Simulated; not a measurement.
# Work function of Cr(111): what the settings cost and change, part 2 of 2

How far do functional and pseudopotentials move the work function of Cr(111), and at what cost?

Plane-wave DFT, PBE, built-in PAW (the session's first sound run).

So far, work function, upper face (eV): step 2 (slab, setting PBE, built-in PAW (420 eV)) 3.86; step 3 (LDA) 4.13; step 4 (PBEsol) 3.94; step 5 (RPBE) 3.71; step 6 (r2SCAN) 3.91.

## Step 7: Run

This step: plane-wave DFT, PBE, JTH PAW.

Input file input.yaml:

```yaml
crystal:
  lattice:
    - [4.0729350596, 0.0, 0.0]
    - [2.0364675298, 3.5272652296, 0.0]
    - [0.0, 0.0, 26.3138438763]
  atoms:
    - { symbol: Cr, position: [0.6666666667, 0.6666666667, 0.3420252869] }
    - { symbol: Cr, position: [0.0, 0.0, 0.3736202295] }
    - { symbol: Cr, position: [0.3333333333, 0.3333333333, 0.4052151721] }
    - { symbol: Cr, position: [0.6666666667, 0.6666666667, 0.4368101147] }
    - { symbol: Cr, position: [0.0, 0.0, 0.4684050574] }
    - { symbol: Cr, position: [0.3333333333, 0.3333333333, 0.5] }
    - { symbol: Cr, position: [0.6666666667, 0.6666666667, 0.5315949426] }
    - { symbol: Cr, position: [0.0, 0.0, 0.5631898853] }
    - { symbol: Cr, position: [0.3333333333, 0.3333333333, 0.5947848279] }
    - { symbol: Cr, position: [0.6666666667, 0.6666666667, 0.6263797705] }
    - { symbol: Cr, position: [0.0, 0.0, 0.6579747131] }
kpoints:
  mp_grid: { grid: [12, 12, 1] }
hamiltonian:
  xc: pbe
  pseudopotentials: { kind: paw, source: jth }
scf:
  occupations: { method: fermi_dirac, width: 0.1 }
  convergence: { dr2_threshold: 1.0e-09 }
efield:
  axis: 3
  dipole_correction: true
  ramp_position: 0.97
  ramp_width: 0.06
output:
  write_potential: true
  write_density: true
  volumetric_format: npy
```

Launch:

```
dft run input.yaml --threads 4 --pin off --max-ram 6144MiB --backend cpu --events-out ev --progress --plain --runs-dir out
```

Numbers of over 12 decimals in the logs are rounded to 6 here.

What it wrote:

```text
[...]
k-point 0: bands = [... 73 lower, 3.4412, 3.4412, 3.6588, 3.8863, 4.4188, 4.6621, 5.1114, 5.1114, ... 12 higher]
  k-point 1: bands = [... 73 lower, 3.4686, 3.5034, 3.6655, 3.9119, 4.4363, 4.6587, 5.0731, 5.0930, ... 12 higher]
  k-point 2: bands = [... 73 lower, 3.5635, 3.6395, 3.7752, 3.9987, 4.4911, 4.6296, 4.8901, 5.0466, ... 12 higher]
  k-point 18: bands = [... 73 lower, 3.8049, 3.8049, 3.9084, 3.9084, 4.5846, 4.5846, 4.7356, 4.7576, ... 12 higher]
[key lines of the parts left out:]
SCF converged after 22 iterations
Free energy (F): -37142.890895 eV
Fermi energy:    4.286775 eV
Dipole field:    D = 0.000004 V/Å  (p = 0.000008 e·Å, saw-weighted, corrected)
Work function:   Φ+ = 3.8492 eV   Φ− = 3.8493 eV
```

It took 10 min on 4 threads of Arm Neoverse N1, shared host; peak memory 5.3 GiB.

The work function is 3.849 eV, -0.015 eV from the run “PBE, built-in PAW (420 eV)”, at 7.8 times its CPU time.

## Step 8: Run

This step: plane-wave DFT, PBE, norm-conserving.

input.yaml: that of step 7 with these lines changed.

```diff
@@ -21,3 +21,3 @@
   xc: pbe
-  pseudopotentials: { kind: paw, source: jth }
+  pseudopotentials: { kind: nc }
 scf:
```

What it wrote:

```text
[...]
Crystal: 11 atoms, lattice volume = 378.033 Å³
Basis set: ecut = 1278.935154 eV, 39207 PW (Γ)
Bands: 93, of which v1, the nominal top of the filled ones, is band 77 counted from 1 (76 counted from 0)
Symmetry: 6 space group operations
k-points: 19 of 144 (time reversal used)
[...]
k-point 0: bands = [... 73 lower, 3.2723, 3.2723, 3.4951, 3.7115, 4.2455, 4.4896, 4.9184, 4.9184, ... 12 higher]
  k-point 1: bands = [... 73 lower, 3.2948, 3.3346, 3.5006, 3.7359, 4.2624, 4.4855, 4.8809, 4.9023, ... 12 higher]
  k-point 2: bands = [... 73 lower, 3.3753, 3.4684, 3.6045, 3.8197, 4.3153, 4.4547, 4.6986, 4.8626, ... 12 higher]
  k-point 18: bands = [... 73 lower, 3.6133, 3.6133, 3.7102, 3.7102, 4.4029, 4.4029, 4.5386, 4.5752, ... 12 higher]
[key lines of the parts left out:]
SCF converged after 15 iterations
Free energy (F): -28451.259643 eV
Fermi energy:    4.098284 eV
Dipole field:    D = 0.000001 V/Å  (p = 0.000002 e·Å, saw-weighted, corrected)
Work function:   Φ+ = 3.8661 eV   Φ− = 3.8663 eV
```

The job ended after 7.8 min (4 threads; peak memory 5.2 GiB; 27 min of CPU time).

The work function is 3.866 eV, +0.002 eV from the run “PBE, built-in PAW (420 eV)”, at 6.2 times its CPU time.

## Step 9: Run

This step: plane-wave DFT, LDA, norm-conserving.

input.yaml: that of step 8 with these lines changed.

```diff
@@ -20,3 +20,3 @@
 hamiltonian:
-  xc: pbe
+  xc: lda
   pseudopotentials: { kind: nc }
```

What it wrote:

```text
[...]
Crystal: 11 atoms, lattice volume = 378.033 Å³
Basis set: ecut = 1278.935154 eV, 39207 PW (Γ)
Bands: 93, of which v1, the nominal top of the filled ones, is band 77 counted from 1 (76 counted from 0)
Symmetry: 6 space group operations
k-points: 19 of 144 (time reversal used)
[...]
k-point 0: bands = [... 73 lower, 2.9922, 2.9922, 3.2141, 3.4330, 3.9694, 4.2193, 4.6289, 4.6289, ... 12 higher]
  k-point 1: bands = [... 73 lower, 3.0156, 3.0555, 3.2201, 3.4582, 3.9861, 4.2146, 4.5892, 4.6127, ... 12 higher]
  k-point 2: bands = [... 73 lower, 3.0987, 3.1925, 3.3287, 3.5448, 4.0390, 4.1825, 4.4011, 4.5760, ... 12 higher]
  k-point 18: bands = [... 73 lower, 3.3406, 3.3406, 3.4451, 3.4451, 4.1180, 4.1180, 4.2509, 4.2904, ... 12 higher]
[key lines of the parts left out:]
SCF converged after 15 iterations
Free energy (F): -26612.853701 eV
Fermi energy:    3.825008 eV
Dipole field:    D = -0.000001 V/Å  (p = -0.000002 e·Å, saw-weighted, corrected)
Work function:   Φ+ = 4.1365 eV   Φ− = 4.1365 eV
```

The job ended after 7.3 min (4 threads; peak memory 5.1 GiB).

The work function is 4.136 eV, +0.272 eV from the run “PBE, built-in PAW (420 eV)”, at 6.1 times its CPU time.

## Step 10: Run, setting PBE, all layers relaxed

This step: plane-wave DFT, PBE, built-in PAW.

input.yaml: that of step 9 with these lines changed.

```diff
@@ -20,4 +20,3 @@
 hamiltonian:
-  xc: lda
-  pseudopotentials: { kind: nc }
+  xc: pbe
 scf:
@@ -30,2 +29,5 @@
   ramp_width: 0.06
+relax:
+  f_tol: 0.01
+  max_steps: 40
 output:
```

What it wrote:

```text
[...]
Crystal: 11 atoms, lattice volume = 378.033 Å³
Basis set: ecut = 420 eV, 7371 PW (Γ), exchange–correlation on 60×60×360 points (8 copies of the dense FFT grid, shifted against one another)
Bands: 93, of which v1, the nominal top of the filled ones, is band 77 counted from 1 (76 counted from 0)
Symmetry: 6 space group operations
[...]
- { symbol: Cr, position: [-4.996892959740481e-19, 0, 0.467802] }
    - { symbol: Cr, position: [0.333333, 0.333333, 0.500000] }
    - { symbol: Cr, position: [0.666667, 0.666667, 0.532198] }
    - { symbol: Cr, position: [-4.2819123555754514e-19, 0, 0.562673] }
    - { symbol: Cr, position: [0.333333, 0.333333, 0.597147] }
    - { symbol: Cr, position: [0.666667, 0.666667, 0.619974] }
    - { symbol: Cr, position: [-1.0567907290570941e-17, 0, 0.645215] }
[key lines of the parts left out:]
SCF converged after 11 iterations
Free energy (F): -37149.127080 eV
Fermi energy:    3.877730 eV
Dipole field:    D = 0.000000 V/Å  (p = 0.000000 e·Å, saw-weighted, corrected)
Work function:   Φ+ = 4.0922 eV   Φ− = 4.0922 eV
```

Elapsed: 5.2 min, on 4 threads; peak memory 1.2 GiB.

The relaxation took 6 steps and lowered the energy by 0.89 eV; the largest force on the free atoms ends at 0.0024 eV/Å.

The work function is 4.092 eV, +0.228 eV from the run “PBE, built-in PAW (420 eV)”, at 4.2 times its CPU time.

## Step 11: Side by side

Times are for 4 threads of Arm Neoverse N1, shared host. The series side by side:

```
no.                         setting  work function, upper face (eV)     time  memory (GiB)
  1        PBE, built-in PAW (420 eV)                           3.864     81 s           1.3
  2        LDA, built-in PAW (420 eV)                           4.129     82 s           1.3
  3     PBEsol, built-in PAW (420 eV)                           3.935     88 s           1.4
  4       RPBE, built-in PAW (420 eV)                           3.714     89 s           1.4
  5     r2SCAN, built-in PAW (500 eV)                           3.908  2.9 min           2.1
  6          PBE, JTH PAW (1230 eV)                           3.849   10 min           5.3
  7  PBE, norm-conserving (1279 eV)                           3.866  7.8 min           5.2
  8  LDA, norm-conserving (1279 eV)                           4.136  7.3 min           5.1
  9         PBE, all layers relaxed                           4.092  5.2 min           1.2
```

## Step 12: The same run with other settings

An input spoilt on purpose, to show how the run answers: it repeats the earlier run “PBE, built-in PAW (420 eV)” with scf.occupations from method: fermi_dirac, width: 0.1 removed, and scf.max_iter set to 80; its output block differs too.

input.yaml: that of step 10 with these lines changed.

```diff
@@ -22,4 +22,4 @@
 scf:
-  occupations: { method: fermi_dirac, width: 0.1 }
   convergence: { dr2_threshold: 1.0e-09 }
+  max_iter: 80
 efield:
@@ -29,5 +29,2 @@
   ramp_width: 0.06
-relax:
-  f_tol: 0.01
-  max_steps: 40
 output:
```

What it wrote:

```text
Error: YAML parse error: `scf.occupations.method` is required: fixed only where the cell keeps a band gap throughout the run, explicit beside scf.occupations.values (under evaluate: without them), else a smearing such as fermi_dirac (scf.occupations.width is optional; its entry in the input reference gives the default)
```

The job ended after 0.02 s (4 threads; peak memory 0.12 GiB).

The program refused the input before any cycle.

The program's message: “Error: YAML parse error: `scf.occupations.method` is required: fixed only where the cell keeps a band gap throughout the run, explicit beside scf.occupations.values (under evaluate: without them), els …”

The fault put into the input: no occupation method.

## Step 13: Outcome

```
work function, PBE, built-in PAW (420 eV)       : 3.864 eV
work function, LDA, built-in PAW (420 eV)       : 4.129 eV
work function, RPBE, built-in PAW (420 eV)      : 3.714 eV
work function, r2SCAN, built-in PAW (500 eV)    : 3.908 eV
work function, LDA, norm-conserving (1279 eV) : 4.136 eV
work function, PBE, all layers relaxed        : 4.092 eV
```

In words: PBE on the default files gives 3.86 eV, and the settings tried spread the value from 3.71 to 4.14 eV. At one geometry LDA lies 0.26 eV above PBE. The choice of pseudopotentials moves the PBE value by 0.017 eV. Relaxing the layers changes it by +0.228 eV. The ladder's slabs use the tabulated experimental lattice constant (two decimals; a low-temperature value for the alkali metals). The main runs have no spin polarisation; a magnetic state could lie lower and would change these results.

[Logs are printed without paths, hosts, clocks, repeated set-up lines and the standing remarks that a program may print on its own settings, such as how far it seeks lower states.]

[Hosts, paths, dates, database ids (printed as entryN), source tags and the programs' standing remarks are cut or masked in the printed files.]

[Maps of the electrostatic potential energy from the program leave out the sawtooth potential of an applied field or a dipole correction, so their vacuum need not be flat; planar profiles and work functions include it.]
